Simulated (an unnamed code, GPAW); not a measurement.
# Cutoff, mesh and smearing for a 8-layer slab of W(100)

Aim: the settings at which the work function of a 8-layer slab of W(100) stops moving.

Calculated with GPAW 26.7.0 and the unnamed code; unnamed-code plane waves; slab in vacuum with a dipole correction, relaxation, in the first sound run; inputs show where later runs differ.

Most raw output is cut from this account.

### 1. Starting point

The cell holds 8 atoms: 8 W. Its edges and angles: a = 3.160 Å, b = 3.160 Å, c = 29.060 Å, α = 90.0°, β = 90.0°, γ = 90.0°. Vacuum lies along c.

### 2. Relaxing the atoms

Forces are removed first; all later runs use this geometry. The lowest 4 atoms are held at bulk positions and keep their forces.

input.yaml

```yaml
crystal:
  lattice:
    - [3.16, 0.0, 0.0]
    - [0.0, 3.16, 0.0]
    - [0.0, 0.0, 29.06]
  atoms:
    - { symbol: W, position: [0.5, 0.5, 0.3097040606] }
    - { symbol: W, position: [0.0, 0.0, 0.364074329] }
    - { symbol: W, position: [0.5, 0.5, 0.4184445974] }
    - { symbol: W, position: [0.0, 0.0, 0.4728148658] }
    - { symbol: W, position: [0.5, 0.5, 0.5271851342] }
    - { symbol: W, position: [0.0, 0.0, 0.5815554026] }
    - { symbol: W, position: [0.5, 0.5, 0.635925671] }
    - { symbol: W, position: [0.0, 0.0, 0.6902959394] }
kpoints:
  mp_grid: { grid: [10, 10, 1] }
hamiltonian:
  xc: pbe
scf:
  occupations: { method: fermi_dirac, width: 0.1 }
efield:
  axis: 3
  dipole_correction: true
  ramp_width: 0.05
relax:
  f_tol: 0.02
  max_steps: 60
  constraints: [{ sites: [0, 1, 2, 3] }]
output:
  write_potential: true
  write_density: true
  volumetric_format: npy
```

Started as:

```bash
$ dft run input.yaml --threads 4 --pin off --max-ram 8192MiB --backend cpu --events-out ev --progress --plain --runs-dir out
```

It took 32 s on 4 threads of Intel Xeon Platinum 8375C at 2.90GHz (Ice Lake), shared host; peak memory 0.92 GiB; 2.1 min of CPU time.

Relaxation path:

```csv
step,energy less that of the first step (eV),largest force component (eV/Å)
1,0.0000,1.6742
2,0.1803,2.8364
3,-0.1226,0.3469
4,-0.1270,0.0430
5,-0.1275,0.0048
```

Relaxation step 2 was tried and not accepted.

Forces are held to the 8 operations that the run works with; a distortion that breaks them can't arise in this run.

The atoms that moved most (Å):

```csv
atom,dx,dy,dz,length
W7,0.000,0.000,0.089,0.089
W8,0.000,0.000,-0.065,0.065
W6,0.000,0.000,0.029,0.029
W5,0.000,0.000,0.026,0.026
```

The relaxed structure:

```
W
1.0
     3.16000    0.00000    0.00000
     0.00000    3.16000    0.00000
     0.00000    0.00000   29.06000
W
8
Cartesian
  1.5800 1.5800 9.0000
  0.0000 0.0000 10.5800
  1.5800 1.5800 12.1600
  0.0000 0.0000 13.7400
  1.5800 1.5800 15.3459
  0.0000 0.0000 16.9286
  1.5800 1.5800 18.5693
  0.0000 0.0000 19.9947
```

Numbers from this step:

- free energy: -83073.5163 eV
- smearing term TS: 0.2363 eV
- symmetry operations: 8
- upper work function: 4.116 eV
- lower work function: 4.201 eV
- dipole along the normal: 0.004709 e·Å
- dipole field: 0.002937 V/Å
- vacuum level above: 11.68 eV
- vacuum level below: 11.77 eV

The electrostatic potential energy of an electron (with the applied field's), less the Fermi level, planar mean oscillates, so the rows of the table below give means over windows of 1.6 Å about each position, cut where the curve ends. Its maxima inside the range that stand out by 2 % of the span (Å: eV): 9.7: -9.15, 11.3: -9.68, 12.9: -9.56, 14.5: -9.10, 16.1: -9.46, 17.7: -8.62, 19.3: -12.0. Its minima: 9.0: -14.8, 10.6: -15.4, 12.2: -15.4, 13.8: -15.3, 15.4: -15.3, 16.9: -15.2, 18.6: -15.6, 19.9: -15.1.

Table of electrostatic potential energy of an electron (with the applied field's), less the Fermi level, planar mean by z; means over each step:

```csv
z (Å),"electrostatic potential energy of an electron (with the applied field's), less the Fermi level, planar mean (eV)"
0.80,4.19
2.40,4.20
4.00,4.20
5.60,4.16
7.20,2.89
8.80,-10.2
10.40,-12.4
12.00,-12.6
13.60,-12.5
15.20,-12.4
16.80,-12.4
18.40,-12.6
20.00,-11.9
21.60,2.13
23.20,4.06
24.80,4.11
26.40,4.12
28.00,4.12
```

The valence density, planar mean oscillates, so the rows of the table below give means over windows of 1.6 Å about each position, cut where the curve ends. Its maxima inside the range that stand out by 2 % of the span (Å: e/Å³): 9.0: 1.09, 10.6: 1.10, 12.2: 1.11, 13.8: 1.11, 15.4: 1.11, 16.9: 1.11, 18.6: 1.12, 19.9: 1.11. Its minima: 9.7: 0.598, 11.3: 0.582, 12.9: 0.580, 14.5: 0.555, 16.1: 0.577, 17.7: 0.523, 19.3: 0.756.

Valence density, planar mean against z; means over each step:

z (Å), valence density, planar mean (e/Å³) and a bar:
```
     4.00       0.00 
     5.60       0.00 
     7.20       0.04 #
     8.80       0.76 ##########################
    10.40       0.89 ##############################
    12.00       0.88 ##############################
    13.60       0.88 ##############################
    15.20       0.88 ##############################
    16.80       0.88 ##############################
    18.40       0.89 ##############################
    20.00       0.86 #############################
    21.60       0.06 ##
    23.20       0.00 
    24.80       0.00
```

The relaxation lowered the energy of the cell by 0.127 eV.

### 3. The slab's potential

The work function is the vacuum plateau of the electrostatic potential less the Fermi level; a dipole layer lets the two faces have plateaus of their own.

This step: GPAW, PAW setups; slab in vacuum (GPAW 26.7.0).

run.py

```python
import json
import numpy as np
from ase import Atoms
from gpaw import GPAW, PW

slab = Atoms(
    ['W', 'W', 'W', 'W', 'W', 'W', 'W', 'W'],
    positions=[
        [1.58000, 1.58000, 9.00000],
        [0.00000, 0.00000, 10.58000],
        [1.58000, 1.58000, 12.16000],
        [0.00000, 0.00000, 13.74000],
        [1.58000, 1.58000, 15.34587],
        [0.00000, 0.00000, 16.92858],
        [1.58000, 1.58000, 18.56932],
        [-0.00000, 0.00000, 19.99473]],
    cell=[[3.16, 0.0, 0.0], [0.0, 3.16, 0.0], [0.0, 0.0, 29.06]],
    pbc=[True, True, False])

slab.calc = GPAW(mode=PW(400), xc='PBE', kpts={'size': (10, 10, 1), 'gamma': True},
                 occupations={'name': 'fermi-dirac', 'width': 0.1}, nbands='140%',
                 convergence={'density': 1e-05}, maxiter=200,
                 poissonsolver={'dipolelayer': 'xy'},
                 symmetry={'tolerance': 1e-3}, txt='slab.txt')
result = {}
energy = slab.get_potential_energy()
fermi = slab.calc.get_fermi_level()
v = slab.calc.get_electrostatic_potential().mean((0, 1)) - fermi
n = slab.calc.get_pseudo_density().mean((0, 1))
L = slab.cell[2, 2]
z = np.arange(len(v)) * L / len(v)
low, high = slab.positions[:, 2].min(), slab.positions[:, 2].max()
below, above = np.interp([low - 6.8, high + 6.8], z, v)
slopes = [np.interp(x, z, np.gradient(v, z)) for x in (low - 6.8, high + 6.8)]
eps = np.array([[slab.calc.get_eigenvalues(k, s) for k in range(len(slab.calc.get_ibz_k_points()))]
                for s in range(slab.calc.get_number_of_spins())]) - fermi
top, bottom = eps[eps < 0].max(), eps[eps > 0].min()
dipole = slab.get_dipole_moment()[2]
print(f'energy {energy:.4f} eV, Fermi level {fermi:.4f} eV, dipole {dipole:.5f} e A')
print(f'potential 6.8 A off the faces, from the Fermi level: lower {below:.4f} eV, upper {above:.4f} eV')
print(f'slope of the potential there: lower {slopes[0]:.5f}, upper {slopes[1]:.5f} eV/A')
print(f'nearest levels on the mesh: {top:.4f} and {bottom:.4f} eV')
print('magnetic moment', round(slab.get_magnetic_moment(), 3))
result.update(energy=energy, fermi=fermi, dipole=dipole, below=below, above=above, slopes=slopes, edges=[top, bottom],
              z=z.tolist(), v=v.tolist(), n=n.tolist(), positions=slab.positions.tolist(),
              forces=slab.get_forces(apply_constraint=False).tolist(), moments=slab.get_magnetic_moments().tolist())
json.dump(result, open('result.json', 'w'))
```

Started as:

```bash
$ OMP_NUM_THREADS=1 OPENBLAS_NUM_THREADS=1 python run.py
```

This step gave:

```yaml
dipole_along_the_normal: 0.004918 e·Å
levels_nearest_the_fermi_level_on_the_mesh: -0.008345, 0.01516 eV from the Fermi level
upper_work_function: 4.119 eV
lower_work_function: 4.204 eV
```

The electrostatic potential energy of an electron (without an applied field's), less the Fermi level, planar mean oscillates, so the rows of the table below give means over windows of 1.61 Å about each position, cut where the curve ends. Its maxima inside the range that stand out by 2 % of the span (Å: eV): 9.8: -8.51, 11.4: -9.13, 12.9: -9.03, 14.5: -8.56, 16.1: -8.90, 17.8: -8.11, 19.3: -11.4. Its minima: 9.0: -19.9, 10.5: -20.6, 12.2: -20.7, 13.8: -20.5, 15.4: -20.5, 16.9: -20.5, 18.6: -20.7, 20.0: -20.2.

The electrostatic potential energy of an electron (without an applied field's), less the Fermi level, planar mean by z; means over each step:

z (Å), electrostatic potential energy of an electron (without an applied field's), less the Fermi level, planar mean (eV) and a bar from the least value:
```
     0.81        4.2 ##############################
     2.42        4.2 ##############################
     4.02        4.2 ##############################
     5.63        4.2 ##############################
     7.24        2.8 ############################
     8.85      -12.5 ####
    10.46      -14.4 #
    12.07      -14.5 
    13.68      -14.4 #
    15.29      -14.4 #
    16.90      -14.3 #
    18.51      -14.8 
    20.12      -13.0 ###
    21.73        2.7 ############################
    23.34        4.1 ##############################
    24.95        4.1 ##############################
    26.56        4.1 ##############################
    28.17        4.1 ##############################
```

The pseudo valence density, planar mean oscillates, so the rows of the table below give means over windows of 1.51 Å about each position, cut where the curve ends. Its maxima inside the range that stand out by 2 % of the span (Å: e/Å³): 9.0: 1.34, 10.5: 1.36, 12.1: 1.32, 13.8: 1.36, 15.3: 1.35, 17.0: 1.34, 18.5: 1.36, 20.0: 1.36. Its minima: 9.7: 0.546, 11.4: 0.522, 12.9: 0.522, 14.6: 0.518, 16.1: 0.519, 17.7: 0.493, 19.4: 0.654.

Table of pseudo valence density, planar mean by z; means over each step:

z (Å), pseudo valence density, planar mean (e/Å³) and a bar:
```
     3.78       0.00 
     5.29       0.00 
     6.80       0.01 
     8.31       0.51 ################
     9.82       0.87 ###########################
    11.33       0.87 ###########################
    12.84       0.87 ###########################
    14.35       0.86 ###########################
    15.86       0.88 ###########################
    17.37       0.86 ###########################
    18.88       0.96 ##############################
    20.39       0.73 #######################
    21.90       0.03 #
    23.41       0.00 
    24.92       0.00
```

Force by atom:

```csv
atom,x (eV/Å),y (eV/Å),z (eV/Å),size
W1,0.00,0.00,1.37,1.37
W2,0.00,0.00,-1.71,1.71
W3,0.00,0.00,0.11,0.11
W4,0.00,0.00,0.25,0.25
W5,0.00,0.00,0.00,0.00
W6,0.00,0.00,0.00,0.00
W7,0.00,0.00,-0.02,0.02
W8,0.00,0.00,0.00,0.00
```

The potential is flat to 9.0e-5 eV/Å where it is read, so the vacuum is wide enough. The geometry is the other program's minimum; here the largest force on a free atom is 0.025 eV/Å.

### 4. Cutoff 200

The cutoff limits how sharply the smooth valence waves can vary, which tells mostly near the atoms.

Changes to run.py since step 3:

```diff
@@ -19,3 +19,3 @@
 
-slab.calc = GPAW(mode=PW(400), xc='PBE', kpts={'size': (10, 10, 1), 'gamma': True},
+slab.calc = GPAW(mode=PW(200), xc='PBE', kpts={'size': (10, 10, 1), 'gamma': True},
                  occupations={'name': 'fermi-dirac', 'width': 0.1}, nbands='140%',
```

The run finished. A setting was moved off its sound value on purpose, so it serves as a test and not as the result.

The fault put into the input: a cutoff under that of the base run: the energy of the cell lies 2.9 eV from the base value (ecut = 200).

The two runs compared:

```csv
quantity,this run,sound run,difference
dipole along the normal (e·Å),0.0046112,0.0049183,-3.1e-4
upper work function (eV),4.1335,4.1195,0.0140
lower work function (eV),4.2188,4.2041,0.0147
```

### 5. Cutoff 300

Changes to run.py since step 4:

```diff
@@ -19,3 +19,3 @@
 
-slab.calc = GPAW(mode=PW(200), xc='PBE', kpts={'size': (10, 10, 1), 'gamma': True},
+slab.calc = GPAW(mode=PW(300), xc='PBE', kpts={'size': (10, 10, 1), 'gamma': True},
                  occupations={'name': 'fermi-dirac', 'width': 0.1}, nbands='140%',
```

The run finished. A setting was moved off its sound value on purpose, so it serves as a test and not as the result.

The fault put into the input: a cutoff under that of the base run: the energy of the cell lies 0.57 eV from the base value (ecut = 300).

The two runs compared:

```csv
quantity,this run,sound run,difference
dipole along the normal (e·Å),0.0048863,0.0049183,-3.2e-5
upper work function (eV),4.1236,4.1195,0.00407
lower work function (eV),4.2084,4.2041,0.00426
```

### 6. Cutoff 700: ecut = 700

Changes to run.py since step 5:

```diff
@@ -19,3 +19,3 @@
 
-slab.calc = GPAW(mode=PW(300), xc='PBE', kpts={'size': (10, 10, 1), 'gamma': True},
+slab.calc = GPAW(mode=PW(700), xc='PBE', kpts={'size': (10, 10, 1), 'gamma': True},
                  occupations={'name': 'fermi-dirac', 'width': 0.1}, nbands='140%',
```

This step gave:

- dipole along the normal: 0.004893 e·Å
- levels nearest the Fermi level on the mesh: -0.008307, 0.01515 eV from the Fermi level

The electrostatic potential energy of an electron (without an applied field's), less the Fermi level, planar mean oscillates, so the rows of the table below give means over windows of 1.57 Å about each position, cut where the curve ends. Its maxima inside the range that stand out by 2 % of the span (Å: eV): 9.8: -8.53, 11.3: -9.26, 12.9: -9.03, 14.5: -8.56, 16.1: -9.10, 17.8: -8.11, 19.3: -11.4. Its minima: 9.0: -19.9, 10.6: -20.6, 12.2: -20.6, 13.7: -20.6, 15.3: -20.6, 17.0: -20.5, 18.6: -20.6, 19.9: -20.2.

Table of electrostatic potential energy of an electron (without an applied field's), less the Fermi level, planar mean by z; means over each step:

z (Å), electrostatic potential energy of an electron (without an applied field's), less the Fermi level, planar mean (eV) and a bar from the least value:
```
     0.79        4.2 ##############################
     2.35        4.2 ##############################
     3.92        4.2 ##############################
     5.49        4.2 ##############################
     7.06        3.2 #############################
     8.63      -11.1 #######
    10.20      -14.4 ##
    11.77      -14.6 #
    13.34      -14.6 ##
    14.91      -14.3 ##
    16.48      -14.5 ##
    18.05      -14.0 ##
    19.62      -15.6 
    21.19       -0.6 #######################
    22.76        4.0 ##############################
    24.33        4.1 ##############################
    25.90        4.1 ##############################
    27.47        4.1 ##############################
```

The pseudo valence density, planar mean oscillates, so the rows of the table below give means over windows of 1.61 Å about each position, cut where the curve ends. Its maxima inside the range that stand out by 2 % of the span (Å: e/Å³): 9.0: 1.34, 10.7: 1.33, 12.1: 1.36, 13.7: 1.37, 15.3: 1.37, 17.0: 1.37, 18.6: 1.38, 20.0: 1.36. Its minima: 9.8: 0.537, 11.3: 0.527, 12.9: 0.522, 14.5: 0.503, 16.1: 0.519, 17.8: 0.479, 19.2: 0.653.

Table of pseudo valence density, planar mean by z; means over each step:

```csv
z (Å),"pseudo valence density, planar mean (e/Å³)"
4.02,3.2e-5
5.63,0.00114
7.24,0.0402
8.85,0.785
10.46,0.881
12.07,0.881
13.68,0.877
15.29,0.876
16.90,0.871
18.51,0.898
20.12,0.812
21.73,0.0418
23.34,0.00115
24.95,3.3e-5
```

Force by atom:

```csv
atom,x (eV/Å),y (eV/Å),z (eV/Å),size
W1,0.00,0.00,1.37,1.37
W2,0.00,0.00,-1.71,1.71
W3,0.00,0.00,0.11,0.11
W4,0.00,0.00,0.25,0.25
W5,0.00,0.00,0.00,0.00
W6,0.00,0.00,0.00,0.00
W7,0.00,0.00,-0.02,0.02
W8,0.00,0.00,0.00,0.00
```

The upper face's work function is 4.119 eV, against 4.119 eV in the first plane-wave PBE run at this geometry.

### 7. K mesh 3×3

The mesh in the plane samples the bands: a metal's Fermi level needs it dense, and band edges must lie on it.

Changes to run.py since step 6:

```diff
@@ -19,3 +19,3 @@
 
-slab.calc = GPAW(mode=PW(700), xc='PBE', kpts={'size': (10, 10, 1), 'gamma': True},
+slab.calc = GPAW(mode=PW(400), xc='PBE', kpts={'size': (3, 3, 1), 'gamma': True},
                  occupations={'name': 'fermi-dirac', 'width': 0.1}, nbands='140%',
```

The run finished with changed settings (kpts = [3, 3]); it serves as a test.

Side by side:

```csv
quantity,this run,sound run,difference
dipole along the normal (e·Å),0.0042297,0.0049183,-6.9e-4
upper work function (eV),4.4825,4.1195,0.363
lower work function (eV),4.5547,4.2041,0.351
```

One result that differs is the upper work function, 4.48 eV against 4.12 eV.

### 8. K mesh 6×6

Changes to run.py since step 7:

```diff
@@ -19,3 +19,3 @@
 
-slab.calc = GPAW(mode=PW(400), xc='PBE', kpts={'size': (3, 3, 1), 'gamma': True},
+slab.calc = GPAW(mode=PW(400), xc='PBE', kpts={'size': (6, 6, 1), 'gamma': True},
                  occupations={'name': 'fermi-dirac', 'width': 0.1}, nbands='140%',
```

The run finished with changed settings (kpts = [6, 6]); it serves as a test.

Side by side:

```csv
quantity,this run,sound run,difference
dipole along the normal (e·Å),0.0065834,0.0049183,0.00167
upper work function (eV),4.0905,4.1195,-0.0290
lower work function (eV),4.2053,4.2041,0.00121
```

### 9. K mesh 15×15: kpts = [15, 15]

Changes to run.py since step 8:

```diff
@@ -19,3 +19,3 @@
 
-slab.calc = GPAW(mode=PW(400), xc='PBE', kpts={'size': (6, 6, 1), 'gamma': True},
+slab.calc = GPAW(mode=PW(400), xc='PBE', kpts={'size': (15, 15, 1), 'gamma': True},
                  occupations={'name': 'fermi-dirac', 'width': 0.1}, nbands='140%',
```

Numbers from this step:

```yaml
dipole_along_the_normal: 0.005294 e·Å
levels_nearest_the_fermi_level_on_the_mesh: -0.03266, 0.003480 eV from the Fermi level
upper_work_function: 4.126 eV
lower_work_function: 4.217 eV
```

The upper face's work function is 4.126 eV, against 4.119 eV in the first plane-wave PBE run at this geometry.

### 10. Scheme Fermi-Dirac, smearing 0.01

Smearing changes the occupations near the Fermi level, and with them the level itself. Smearing helps the SCF of a metal converge, but it blurs occupations at band edges near the Fermi level.

Changes to run.py since step 9:

```diff
@@ -19,4 +19,4 @@
 
-slab.calc = GPAW(mode=PW(400), xc='PBE', kpts={'size': (15, 15, 1), 'gamma': True},
-                 occupations={'name': 'fermi-dirac', 'width': 0.1}, nbands='140%',
+slab.calc = GPAW(mode=PW(400), xc='PBE', kpts={'size': (10, 10, 1), 'gamma': True},
+                 occupations={'name': 'fermi-dirac', 'width': 0.01}, nbands='140%',
                  convergence={'density': 1e-05}, maxiter=200,
```

Numbers from this step:

- dipole along the normal: 0.005799 e·Å
- levels nearest the Fermi level on the mesh: -0.01059, 0.02014 eV from the Fermi level
- upper work function: 4.046 eV
- lower work function: 4.146 eV

The upper face's work function is 4.046 eV, against 4.119 eV in the first plane-wave PBE run at this geometry.

[end of part 1 of 2]

[Logs are printed without paths, hosts, clocks, repeated set-up lines and the standing remarks that a program may print on its own settings, such as how far it seeks lower states.]

[Hosts, paths, dates, database ids (printed as entryN), source tags and the programs' standing remarks are cut or masked in the printed files.]
